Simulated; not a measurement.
# 2H-MoS2 on NbN(111): work function and capacitance, part 4 of 6

Wanted: Δφ, ε and EOT of 2H-MoS2 on NbN(111).

Plane-wave DFT, PBE-D3(BJ), built-in PAW.

So far. Step 8 (Relaxing in the field, 10 atoms, units 1, field -0.1 …): The dipole is -0.0750 e·Å. Step 9 (Response with the atoms relaxed, 10 atoms, units 1): From the metal's top layer to the film's top atom it is 5.6 Å, gap included. Seen from far outside, the potential is that of a bare conductor whose surface lies 0.95 Å over the top atom: the vacuum-equivalent thickness, -0.95 Å.

## Step 10: Film on the metal, relaxed, 13 atoms, units 2

This step: plane-wave DFT, PBE-D3(BJ), built-in PAW.

System of this step: 2 units of 2H-MoS2 on NbN(111). The cell holds 13 atoms: 4 Nb, 3 N, 4 S and 2 Mo. Cell: a = 3.180 Å, b = 3.180 Å, c = 38.084 Å, α = 90.0°, β = 90.0°, γ = 120.0°. Regions: metal, 7 atoms (4 Nb and 3 N); film, 6 atoms (4 S and 2 Mo). Vacuum lies along c.

The next thickness, treated alike, to see whether the work function has settled and what the added layers screen.

input.yaml reads:

```yaml
crystal:
  lattice:
    - [3.18, 0.0, 0.0]
    - [-1.59, 2.753960784, 0.0]
    - [0.0, 0.0, 38.0835507972]
  atoms:
    - { symbol: Nb, position: [0.66666667, 0.33333333, 0.2363225018] }
    - { symbol: "N", position: [0.0, 0.0, 0.2689628201] }
    - { symbol: Nb, position: [0.33333333, 0.66666667, 0.3016031384] }
    - { symbol: "N", position: [0.66666667, 0.33333333, 0.3342434567] }
    - { symbol: Nb, position: [0.0, 0.0, 0.366883775] }
    - { symbol: "N", position: [0.33333333, 0.66666667, 0.3995240933] }
    - { symbol: Nb, position: [0.66666667, 0.33333333, 0.4321644116] }
    - { symbol: S, position: [0.66666667, 0.33333333, 0.5135643844] }
    - { symbol: Mo, position: [0.33333334, 0.66666666, 0.5563991211] }
    - { symbol: S, position: [0.66666667, 0.33333333, 0.5992338577] }
    - { symbol: S, position: [0.33333334, 0.66666666, 0.678008025] }
    - { symbol: Mo, position: [0.66666667, 0.33333333, 0.7208427616] }
    - { symbol: S, position: [0.33333334, 0.66666666, 0.7636774982] }
kpoints:
  mp_grid: { grid: [12, 12, 1] }
hamiltonian:
  xc: pbe
  dispersion: d3bj
scf:
  occupations: { method: fermi_dirac, width: 0.1 }
  convergence: { dr2_threshold: 1.0e-09 }
efield:
  axis: 3
  dipole_correction: true
  ramp_position: 0.97
  ramp_width: 0.06
relax:
  f_tol: 0.005
  max_steps: 90
  constraints: [{ sites: [0, 1, 2] }]
output:
  dos: { projected: true, e_range: [-8, 6] }
  bader: true
  write_potential: true
  write_density: true
  volumetric_format: npy
  elf: true
```

Run with:

```sh
> dft run input.yaml --threads 4 --pin off --max-ram 8192MiB --backend cpu --events-out ev --progress --plain --runs-dir out
```

Numbers of over 12 decimals in the logs are rounded to 6 here.

Log:

```text
[...]
Crystal: 13 atoms, lattice volume = 333.520 Å³
Basis set: ecut = 420 eV, 6559 PW (Γ), exchange–correlation on 48×48×512 points (8 copies of the dense FFT grid, shifted against one another)
Bands: 73, of which v1, the nominal top of the filled ones, is band 60 counted from 1 (59 counted from 0)
Symmetry: 6 space group operations
[...]
k-points: 19 of 144 (time reversal used)
[...]
SCF iter   1: F=—  HF=-32895.703771 eV  |F-HF|=—  |Δ(HF+E_count)|=         —  Δρ=9.87e-3  dr2=5.93e0  ethr=1.77e-3  p=-0.006 e·Å  D=-3.45e-3 V/Å  ΔV_dip=0.13 eV  dr2_dipole=3.61e-1  V_vac-E_F(+/−)=5.19/5.06 eV  ⟨swp⟩=7.8  Hψ=6819  notcnv=0
[...]
SCF iter  17: F=-32895.518639 eV  HF=-32895.518639 eV  |F-HF|=1.46e-9  |Δ(HF+E_count)|=   3.27e-9  Δρ=2.66e-7  dr2=5.62e-10  ethr=1.00e-12  p=-0.003 e·Å  D=-1.78e-3 V/Å  ΔV_dip=0.07 eV  dr2_dipole=5.06e-11  V_vac-E_F(+/−)=4.85/4.79 eV  ⟨swp⟩=9.6  Hψ=8545  notcnv=0
SCF 1 converged in 17 iterations: F = -32895.518639 eV  dr2 = 5.62e-10
[...]
relax step   1: F+E_penalty+E_count = -32895.51863881 eV  Δ(F+E_penalty+E_count) = +0.000e0 eV  max|allowed force component| = 1.251e0 eV/Å  Δτ_max = 0.0000 Å  (17 SCF iters, accepted)
[...]
SCF iter  15: F=-32895.871474 eV  HF=-32895.871474 eV  |F-HF|=5.60e-10  |Δ(HF+E_count)|=   2.55e-9  Δρ=2.09e-7  dr2=2.97e-10  ethr=1.00e-12  p=0.001 e·Å  D=3.81e-4 V/Å  ΔV_dip=-0.01 eV  dr2_dipole=1.22e-15  V_vac-E_F(+/−)=4.77/4.79 eV  ⟨swp⟩=7.7  Hψ=9280  notcnv=0
SCF 2 converged in 15 iterations: F = -32895.871474 eV  dr2 = 2.97e-10
[...]
relax step   2: F+E_penalty+E_count = -32895.87147445 eV  Δ(F+E_penalty+E_count) = -3.528e-1 eV  max|allowed force component| = 6.620e-1 eV/Å  Δτ_max = 0.1941 Å  (15 SCF iters, accepted)
[...]
SCF iter  15: F=-32896.116109 eV  HF=-32896.116109 eV  |F-HF|=2.55e-10  |Δ(HF+E_count)|=  1.46e-11  Δρ=1.79e-7  dr2=2.94e-10  ethr=1.00e-12  p=-0.000 e·Å  D=-2.22e-4 V/Å  ΔV_dip=0.01 eV  dr2_dipole=3.72e-11  V_vac-E_F(+/−)=4.80/4.79 eV  ⟨swp⟩=7.7  Hψ=9044  notcnv=0
SCF 3 converged in 15 iterations: F = -32896.116109 eV  dr2 = 2.94e-10
relax step   3: F+E_penalty+E_count = -32896.11610939 eV  Δ(F+E_penalty+E_count) = -2.446e-1 eV  max|allowed force component| = 4.495e-1 eV/Å  Δτ_max = 0.1948 Å  (15 SCF iters, accepted)
[... from here on, the SCF cycles and remarks between the steps are left out ...]
relax step   4: F+E_penalty+E_count = -32896.26161983 eV  Δ(F+E_penalty+E_count) = -1.455e-1 eV  max|allowed force component| = 4.833e-1 eV/Å  Δτ_max = 0.1979 Å  (15 SCF iters, accepted)
relax step   5: F+E_penalty+E_count = -32896.34195281 eV  Δ(F+E_penalty+E_count) = -8.033e-2 eV  max|allowed force component| = 1.527e-1 eV/Å  Δτ_max = 0.1930 Å  (15 SCF iters, accepted)
relax step   6: F+E_penalty+E_count = -32896.37164631 eV  Δ(F+E_penalty+E_count) = -2.969e-2 eV  max|allowed force component| = 6.932e-2 eV/Å  Δτ_max = 0.2000 Å  (17 SCF iters, accepted)
relax step   7: F+E_penalty+E_count = -32896.39719854 eV  Δ(F+E_penalty+E_count) = -2.555e-2 eV  max|allowed force component| = 4.228e-2 eV/Å  Δτ_max = 0.1985 Å  (14 SCF iters, accepted)
relax step   8: F+E_penalty+E_count = -32896.41793874 eV  Δ(F+E_penalty+E_count) = -2.074e-2 eV  max|allowed force component| = 3.358e-2 eV/Å  Δτ_max = 0.1966 Å  (14 SCF iters, accepted)
relax step   9: F+E_penalty+E_count = -32896.42988308 eV  Δ(F+E_penalty+E_count) = -1.194e-2 eV  max|allowed force component| = 2.195e-2 eV/Å  Δτ_max = 0.1950 Å  (14 SCF iters, accepted)
relax step  10: F+E_penalty+E_count = -32896.42856489 eV  Δ(F+E_penalty+E_count) = +1.318e-3 eV  max|allowed force component| = 1.725e-1 eV/Å  Δτ_max = 0.0792 Å  (14 SCF iters, rejected (line search))
relax step  11: F+E_penalty+E_count = -32896.43103363 eV  Δ(F+E_penalty+E_count) = -1.151e-3 eV  max|allowed force component| = 6.920e-3 eV/Å  Δτ_max = 0.0396 Å  (14 SCF iters, accepted)
relax step  12: F+E_penalty+E_count = -32896.43127987 eV  Δ(F+E_penalty+E_count) = -2.462e-4 eV  max|allowed force component| = 6.225e-3 eV/Å  Δτ_max = 0.0405 Å  (11 SCF iters, accepted)
relax step  13: F+E_penalty+E_count = -32896.43121275 eV  Δ(F+E_penalty+E_count) = +6.713e-5 eV  max|allowed force component| = 4.133e-2 eV/Å  Δτ_max = 0.0073 Å  (11 SCF iters, rejected (line search))
SCF iter   1: F=—  HF=-32896.431396 eV  |F-HF|=—  |Δ(HF+E_count)|=         —  Δρ=3.66e-4  dr2=1.11e-3  ethr=6.52e-6  p=-0.000 e·Å  D=-9.88e-5 V/Å  ΔV_dip=0.00 eV  dr2_dipole=3.64e-5  V_vac-E_F(+/−)=4.79/4.79 eV  ⟨swp⟩=2.1  Hψ=2391  notcnv=0
[...]
SCF iter  10: F=-32896.431301 eV  HF=-32896.431301 eV  |F-HF|=0.00e0  |Δ(HF+E_count)|=   1.05e-8  Δρ=2.97e-7  dr2=9.32e-10  ethr=1.00e-12  p=-0.000 e·Å  D=-1.35e-4 V/Å  ΔV_dip=0.01 eV  dr2_dipole=1.31e-10  V_vac-E_F(+/−)=4.80/4.79 eV  ⟨swp⟩=7.8  Hψ=9692  notcnv=0
SCF 14 converged in 10 iterations: F = -32896.431301 eV  dr2 = 9.32e-10
relax step  14: F+E_penalty+E_count = -32896.43130149 eV  Δ(F+E_penalty+E_count) = -2.162e-5 eV  max|allowed force component| = 2.226e-3 eV/Å  Δτ_max = 0.0037 Å  (10 SCF iters, accepted)
[...]
SCF converged after 10 iterations
Free energy (F): -32896.431301 eV
[...]
Internal energy: -32896.227073 eV  (E = F + TS)
E sigma→0 (E₀):  -32896.329187 eV
Entropy (-TS):   -0.204229 eV (-15.710 meV/atom)
Fermi energy:    6.595415 eV
Dipole field:    D = -0.000123 V/Å  (p = -0.000227 e·Å, saw-weighted, corrected)
Work function:   Φ+ = 4.7959 eV   Φ− = 4.7912 eV
[...]
--- Forces (eV/Å), atoms counted from 1 ---
  atom   1  Nb     0.00000000    -0.00000000     1.85991359
  atom   2  N     -0.00000000     0.00000000    -0.91589865
  atom   3  Nb    -0.00000000     0.00000000    -0.94333649
  atom   4  N      0.00000000     0.00000000    -0.00004867
  atom   5  Nb     0.00000000    -0.00000000     0.00027568
  atom   6  N      0.00000000    -0.00000000    -0.00222646
  atom   7  Nb     0.00000000     0.00000000     0.00057789
  atom   8  S      0.00000000    -0.00000000    -0.00020624
  atom   9  Mo     0.00000000    -0.00000000    -0.00016072
  atom  10  S     -0.00000000    -0.00000000    -0.00027375
  atom  11  S      0.00000000     0.00000000     0.00047361
  atom  12  Mo    -0.00000000     0.00000000     0.00047907
  atom  13  S      0.00000000     0.00000000     0.00041115
  max |Σ_I F_I| component: 2.00e-5 eV/Å
--- Band table (eV; the first three rows and the last of 19) ---
  k-point 0: bands = [... 56 lower, 5.7652, 5.7652, 5.7741, 5.9469, 6.0590, 6.7381, 6.7381, 6.9337, ... 9 higher]
  k-point 1: bands = [... 56 lower, 5.4712, 5.7363, 5.8153, 5.8597, 6.1434, 6.7204, 6.8255, 6.9479, ... 9 higher]
  k-point 2: bands = [... 56 lower, 5.3185, 5.3616, 5.5562, 6.1660, 6.3345, 6.7153, 6.9672, 7.1943, ... 9 higher]
  k-point 18: bands = [... 56 lower, 5.5461, 5.6641, 5.8151, 6.8075, 6.9107, 7.0139, 7.0809, 7.1017, ... 9 higher]
--- Relaxed structure (14 steps of the walk, 12 accepted, 0 SCFs on fresh bases) ---
  F+E_penalty+E_count = -32896.43130149 eV   max|allowed force component| = 2.226e-3 eV/Å
  atoms:
    - { symbol: Nb, position: [0.666667, 0.333333, 0.2363225018] }
[...]
- { symbol: Nb, position: [0.333333, 0.666667, 0.301603] }
    - { symbol: N, position: [0.666667, 0.333333, 0.334973] }
[...]
- { symbol: N, position: [0.333333, 0.666667, 0.401263] }
    - { symbol: Nb, position: [0.666667, 0.333333, 0.429014] }
    - { symbol: S, position: [0.666667, 0.333333, 0.494038] }
    - { symbol: Mo, position: [0.333333, 0.666667, 0.535862] }
    - { symbol: S, position: [0.666667, 0.333333, 0.576505] }
    - { symbol: S, position: [0.333333, 0.666667, 0.652958] }
    - { symbol: Mo, position: [0.666667, 0.333333, 0.693833] }
    - { symbol: S, position: [0.333333, 0.666667, 0.734747] }
--- Bader charges: 13 sites ---
  site symbol  charge [e]  shift [e]
     0     Nb      0.8391     0.0005
     1      N     -1.7182     0.0011
     2     Nb      1.7596     0.0012
     3      N     -1.7276     0.0013
     4     Nb      1.6685     0.0012
     5      N     -1.7463     0.0006
     6     Nb      1.1724     0.0002
     7      S     -0.8154     0.0010
     8     Mo      1.1878     0.0018
     9      S     -0.6177     0.0010
    10      S     -0.6201     0.0010
    11     Mo      1.2371     0.0020
    12      S     -0.6193     0.0010
  estimated error of the sums over rays = 5.5e-4 e
```

Wall time 3 min (4 threads of Intel Xeon 6975P-C (Granite Rapids), shared host); peak memory 1.2 GiB; 11 min of CPU time.

Relaxation path:

| step | energy less that of the first step (eV) | largest force component (eV/Å) |
| --- | --- | --- |
| 1 | 0.0000 | 1.2505 |
| 2 | -0.3528 | 0.6620 |
| 3 | -0.5975 | 0.4495 |
| 4 | -0.7430 | 0.4833 |
| 5 | -0.8233 | 0.1527 |
| 6 | -0.8530 | 0.0693 |
| 7 | -0.8786 | 0.0423 |
| 8 | -0.8993 | 0.0336 |
| 9 | -0.9112 | 0.0220 |
| 10 | -0.9099 | 0.1725 |
| 11 | -0.9124 | 0.0069 |
| 12 | -0.9126 | 0.0062 |
| 13 | -0.9126 | 0.0413 |
| 14 | -0.9127 | 0.0022 |

Relaxation steps 10, 13 were tried and not accepted.

The run keeps the 6 symmetry operations that it works with, so distortions that break them were not tested.

The atoms that moved most (Å):

| atom | dx | dy | dz | length |
| --- | --- | --- | --- | --- |
| S13 | 0.000 | 0.000 | -1.102 | 1.102 |
| Mo12 | 0.000 | 0.000 | -1.029 | 1.029 |
| S11 | 0.000 | 0.000 | -0.954 | 0.954 |
| S10 | 0.000 | 0.000 | -0.866 | 0.866 |
| Mo9 | 0.000 | 0.000 | -0.782 | 0.782 |
| S8 | 0.000 | 0.000 | -0.744 | 0.744 |
| Nb7 | 0.000 | 0.000 | -0.120 | 0.120 |
| Nb5 | 0.000 | 0.000 | 0.087 | 0.087 |

Numbers from this step:

- energy at zero smearing: -32896.3292 eV
- work function, upper face: 4.796 eV
- dipole along the normal: -2.27e-4 e·Å

The density of states has structure finer than the step of the table below, so its rows give means over 0.25 eV, whole bins alone (the curve runs from -8 to 1.3 eV). Peaks (eV: height): -6.670: 18.8, -6.460: 29.3, -6.280: 16.9, -6.070: 26.4, -5.050: 14.5, -3.050: 15.7, 1.190: 18.8.

Density of states against energy, zero at the Fermi level; means over each step:

| energy (eV) | density of states (states/eV a cell) |
| --- | --- |
| -7.75 | 3.22 |
| -7.50 | 1.37 |
| -7.25 | 8.71 |
| -7.00 | 5.79 |
| -6.75 | 9.75 |
| -6.50 | 14.3 |
| -6.25 | 12.8 |
| -6.00 | 15.0 |
| -5.75 | 8.23 |
| -5.50 | 7.11 |
| -5.25 | 8.41 |
| -5.00 | 9.54 |
| -4.75 | 6.42 |
| -4.50 | 5.81 |
| -4.25 | 7.08 |
| -4.00 | 4.97 |
| -3.75 | 5.48 |
| -3.50 | 6.10 |
| -3.25 | 5.20 |
| -3.00 | 8.56 |
| -2.75 | 6.16 |
| -2.50 | 4.10 |
| -2.25 | 6.34 |
| -2.00 | 9.95 |
| -1.75 | 7.02 |
| -1.50 | 4.81 |
| -1.25 | 4.82 |
| -1.00 | 5.18 |
| -0.75 | 5.01 |
| -0.50 | 3.95 |
| -0.25 | 4.39 |
| 0.00 | 6.63 |
| 0.25 | 5.68 |
| 0.50 | 6.85 |
| 0.75 | 10.8 |
| 1.00 | 13.4 |

Projected DOS per atom over height of the atomic layer and energy from the Fermi level. Layers: Nb N Nb N Nb N Nb S Mo S S Mo S from below.

Ten even steps from '0' (0.00 states/eV) to '9' (2.68 states/eV), each cell a mean:
```
7161514271292
5141404171030
5140303020000
5130103010000
5010103010000
6010206010000
3010102010030
3020202052171
1010101031313
0010101111424
0000001335333
0000000334222
0000000232232
0000000333344
0203000223233
1315111212323
1324121423111
2956272212333
1634382332332
0112242421100
1322131100000
0012221000000
```
Columns: height of the atomic layer (Å) from 9 to 28.0 (not evenly spaced); rows upwards: energy from the Fermi level (eV) from -7.95 to 1.29.

ELF in the ca plane at fractional y = 0.333, with atoms of Nb and N and S and Mo within 0.2 Å of it. It is the smooth field of the valence electrons, not physical close to the nuclei.

Values, 5 rows by 16 columns, each cell a mean:
```
0.44 0.70 0.23 0.22 0.51 0.44 0.63 0.74 0.40 0.48 0.75 0.66 0.13 0.38 0.45 0.45
0.62 0.50 0.39 0.19 0.55 0.54 0.70 0.29 0.45 0.53 0.31 0.84 0.06 0.17 0.58 0.58
0.44 0.69 0.24 0.23 0.52 0.44 0.63 0.73 0.40 0.48 0.73 0.66 0.14 0.38 0.46 0.46
0.25 0.25 0.26 0.35 0.30 0.24 0.25 0.41 0.25 0.26 0.43 0.18 0.43 0.71 0.35 0.35
0.23 0.24 0.28 0.34 0.29 0.23 0.23 0.39 0.24 0.24 0.41 0.16 0.44 0.73 0.36 0.35
```
Columns run along c (16.0 Å, from fractional 0.30 to 0.73 of the cell), rows up along a (3.2 Å). Atoms in or near the plane, at fractional coordinates: N at (0.33, 0.67), Nb at (0.43, 0.67), S at (0.49, 0.67), S at (0.58, 0.67), Mo at (0.69, 0.67).

Electrostatic potential energy in the ca plane at fractional y = 0.333, with atoms of Nb and N and S and Mo within 0.2 Å of it. With pseudopotentials it is smooth inside the atoms' cores, unlike the true potential.

Ten even steps from '0' (-63 eV) to '9' (11 eV), each cell a mean:
```
99999999999999999975457899888888888888864468
99999999999999999851004799999732699998620027
99999999999999999840002789999500489998510016
99999999999999999862004799999743799998720037
99999999999999999986557898888888888888865578
99999999999999999998889988777889877788888899
99999999999999999999999988767888876688899999
99999999999999999998888998777899877788888889
```
Columns run along c (16.0 Å, from fractional 0.04 to 0.46 of the cell; values clipped at the 3rd and 97th percentile), rows up along a (3.2 Å). Atoms in or near the plane, at fractional coordinates: Nb at (0.24, 0.67), N at (0.33, 0.67), Nb at (0.43, 0.67).

Valence density in the ca plane at fractional y = 0.333, with atoms of Nb and N and S and Mo within 0.2 Å of it. It is the smooth field of the valence electrons, not physical close to the nuclei.

Values in e/Å³, 5 rows by 16 columns, each cell a mean:
```
0.6 0.2 0.6 1.2 0.3 0.3 2.0 1.4 0.5 0.9 0.4 0.5 0.9 0.3 0.1 0.3
1.2 0.2 1.1 2.8 0.3 0.3 3.9 2.9 0.8 0.7 0.5 0.6 0.7 0.6 0.1 0.2
0.6 0.2 0.6 1.3 0.3 0.3 2.1 1.4 0.5 0.9 0.4 0.5 0.9 0.3 0.1 0.3
0.4 0.5 0.5 0.3 0.6 0.5 0.4 0.2 0.1 0.3 0.5 0.5 0.3 0.1 0.2 0.5
0.4 0.5 0.5 0.3 0.6 0.5 0.4 0.2 0.1 0.3 0.5 0.5 0.3 0.1 0.2 0.5
```
Columns run along c (16.0 Å, from fractional 0.25 to 0.67 of the cell), rows up along a (3.2 Å). Atoms in or near the plane, at fractional coordinates: N at (0.33, 0.67), Nb at (0.43, 0.67), S at (0.49, 0.67), S at (0.58, 0.67).

The relaxation took 14 steps and lowered the energy by 0.91 eV; the largest force on the free atoms ends at 0.0022 eV/Å.

The work function is now 4.80 eV, +0.02 eV from the bare metal.

## Step 11: Single point, 13 atoms, units 2, field 0.1 V/Å

input.yaml reads:

```yaml
crystal:
  lattice:
    - [3.18, 0.0, 0.0]
    - [-1.59, 2.753960784, 0.0]
    - [0.0, 0.0, 38.0835507972]
  atoms:
    - { symbol: Nb, position: [0.6666666667, 0.3333333333, 0.2363225018] }
    - { symbol: "N", position: [0.0, 0.0, 0.2689628201] }
    - { symbol: Nb, position: [0.3333333333, 0.6666666667, 0.3016031384] }
    - { symbol: "N", position: [0.6666666667, 0.3333333333, 0.3349733286] }
    - { symbol: Nb, position: [0.0, 0.0, 0.3691699384] }
    - { symbol: "N", position: [0.3333333333, 0.6666666667, 0.4012633772] }
    - { symbol: Nb, position: [0.6666666667, 0.3333333333, 0.4290136313] }
    - { symbol: S, position: [0.6666666667, 0.3333333333, 0.4940378802] }
    - { symbol: Mo, position: [0.3333333333, 0.6666666667, 0.5358619464] }
    - { symbol: S, position: [0.6666666667, 0.3333333333, 0.5765052637] }
    - { symbol: S, position: [0.3333333333, 0.6666666667, 0.6529583925] }
    - { symbol: Mo, position: [0.6666666667, 0.3333333333, 0.6938326205] }
    - { symbol: S, position: [0.3333333333, 0.6666666667, 0.7347470784] }
kpoints:
  mp_grid: { grid: [12, 12, 1] }
hamiltonian:
  xc: pbe
  dispersion: d3bj
scf:
  occupations: { method: fermi_dirac, width: 0.1 }
  convergence: { dr2_threshold: 1.0e-10 }
efield:
  axis: 3
  dipole_correction: true
  ramp_position: 0.97
  ramp_width: 0.06
  amplitude: 0.1
output:
  write_potential: true
  write_density: true
  volumetric_format: npy
```

Log:

```text
[...]
Crystal: 13 atoms, lattice volume = 333.520 Å³
Basis set: ecut = 420 eV, 6559 PW (Γ)
Bands: 73, of which v1, the nominal top of the filled ones, is band 60 counted from 1 (59 counted from 0)
Symmetry: 6 space group operations
[...]
k-points: 19 of 144 (time reversal used)
[...]
k-point 0: bands = [... 56 lower, 5.6819, 5.6884, 5.6884, 5.9086, 5.9930, 6.6613, 6.6613, 6.8561, ... 9 higher]
  k-point 1: bands = [... 56 lower, 5.3943, 5.6570, 5.7812, 5.7829, 6.0620, 6.6434, 6.7488, 6.8704, ... 9 higher]
  k-point 2: bands = [... 56 lower, 5.2660, 5.2845, 5.4820, 6.0893, 6.2491, 6.6398, 6.8907, 7.1166, ... 9 higher]
  k-point 18: bands = [... 56 lower, 5.4695, 5.5875, 5.7381, 6.7317, 6.8347, 6.9372, 7.0080, 7.1002, ... 9 higher]
[key lines of the parts left out:]
SCF converged after 20 iterations
Free energy (F): -32896.436436 eV
Fermi energy:    6.518152 eV
Dipole field:    D = 0.055861 V/Å  (p = 0.102960 e·Å, saw-weighted, corrected)
```

The job ended after 19 s (4 threads; peak memory 1.2 GiB).

The dipole is 0.103 e·Å.

## Step 12: Single point, 13 atoms, units 2, field -0.1 V/Å

input.yaml, as its differences from that of step 11:

```diff
@@ -32,3 +32,3 @@
   ramp_width: 0.06
-  amplitude: 0.1
+  amplitude: -0.1
 output:
```

Log:

```text
[...]
Crystal: 13 atoms, lattice volume = 333.520 Å³
Basis set: ecut = 420 eV, 6559 PW (Γ)
Bands: 73, of which v1, the nominal top of the filled ones, is band 60 counted from 1 (59 counted from 0)
Symmetry: 6 space group operations
[...]
k-points: 19 of 144 (time reversal used)
[...]
k-point 0: bands = [... 56 lower, 5.8392, 5.8392, 5.8634, 5.9816, 6.1282, 6.8122, 6.8122, 7.0085, ... 9 higher]
  k-point 1: bands = [... 56 lower, 5.5453, 5.8034, 5.8611, 5.9337, 6.2223, 6.7947, 6.8994, 7.0227, ... 9 higher]
  k-point 2: bands = [... 56 lower, 5.3931, 5.4359, 5.6286, 6.2399, 6.4172, 6.7882, 7.0408, 7.2691, ... 9 higher]
  k-point 18: bands = [... 56 lower, 5.6200, 5.7380, 5.8893, 6.8806, 6.9841, 7.0872, 7.1064, 7.1514, ... 9 higher]
[key lines of the parts left out:]
SCF converged after 19 iterations
Free energy (F): -32896.436492 eV
Fermi energy:    6.669888 eV
Dipole field:    D = -0.056227 V/Å  (p = -0.103636 e·Å, saw-weighted, corrected)
```

Elapsed: 18 s, on 4 threads; peak memory 1.2 GiB.

The dipole is -0.104 e·Å.

[end of part 4 of 6]

[Logs are printed without paths, hosts, clocks, repeated set-up lines and the standing remarks that a program may print on its own settings, such as how far it seeks lower states.]

[Hosts, paths, dates, database ids (printed as entryN), source tags and the programs' standing remarks are cut or masked in the printed files.]

[Maps of the electrostatic potential energy from the program leave out the sawtooth potential of an applied field or a dipole correction, so their vacuum need not be flat; planar profiles and work functions include it.]
